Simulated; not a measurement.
## SiSe2 monolayer (2H): energy less the reference against strain, fitted and tested on a withheld row

System: SiSe2 monolayer (2H), 1 Si and 2 Se in the cell. From the study “SiSe2 monolayer (2H) under uniaxial strain along the armchair direction, normal to a, with the width clamped”.

Method: DFT PBE, scalar-relativistic, plane waves, PAW; PAW set soft_1. Settings shared by all rows: cutoff 420 eV. The width is clamped, so the contraction across the strain that a free sheet shows is left out. The starting cell was built on a prototype and not taken from a measurement. Only the zone centre was solved, so an instability at another wavevector cannot show here.

Energies are extrapolated to zero smearing, and E0 is that at rest; imaginary frequencies occur in the series; the cell is clamped and the atoms are relaxed; all runs use 15×15×1 k points and Methfessel-Paxton smearing of 0.2 eV.

Results; the value marked ? is withheld:

```tsv
strain (%)	energy less the reference (meV/atom)
-3	8.71
-2	3.85
-1	0.96
0	0.00
1	0.87
2	?
3	7.70
4	13.46
5	20.66
```

**Question.** Choose a law, fit it, and give the withheld energy less the reference (strain = 2 %).

**Law.** Counted from rest, the energy starts with the square of the strain, and a cubic term holds the first anharmonic part. In symbols, E = c2 x² + c3 x³, x in %, with energy less the reference in meV/atom.

**Fit.** Least squares on 7 rows gives c2 = 0.91443 and c3 = -0.017837.

```tsv
strain (%)	computed	fit	computed − fit
-3	8.71	8.711	-0.001
-2	3.85	3.800	0.050
-1	0.96	0.932	0.028
1	0.87	0.897	-0.027
3	7.70	7.748	-0.048
4	13.46	13.489	-0.029
5	20.66	20.631	0.029
```

The cubic term is negative, so stretching costs less than compression of the same size.

**Prediction.** At strain = 2 % the law predicts 3.515 meV/atom. The computed value is 3.47 meV/atom, 0.045 below the prediction. The row lies between fitted rows, so this is an interpolation. The miss is 1.3 times the rms residual of the fit, 0.034.

Wall times in the study that this comes from, which may hold more runs than are used here (PBE, SiSe2, 3 atoms, cutoff 420 eV), all on 4 threads of Arm Neoverse V1, shared host:

| run | k-mesh | runs | wall time |
| --- | --- | --- | --- |
| cell relaxation | 6×6×1 | 1 | 10 s |
| cell relaxation | 15×15×1 | 2 | 21 to 27 s each |
| DFPT phonons | 15×15×1 | 9 | 80 s to 2.2 min each |
| relaxation of atoms | 15×15×1 | 8 | 47 to 54 s each |

[Logs are printed without paths, hosts, clocks, repeated set-up lines and the standing remarks that a program may print on its own settings, such as how far it seeks lower states.]

[Hosts, paths, dates, database ids (printed as entryN), source tags and the programs' standing remarks are cut or masked in the printed files.]
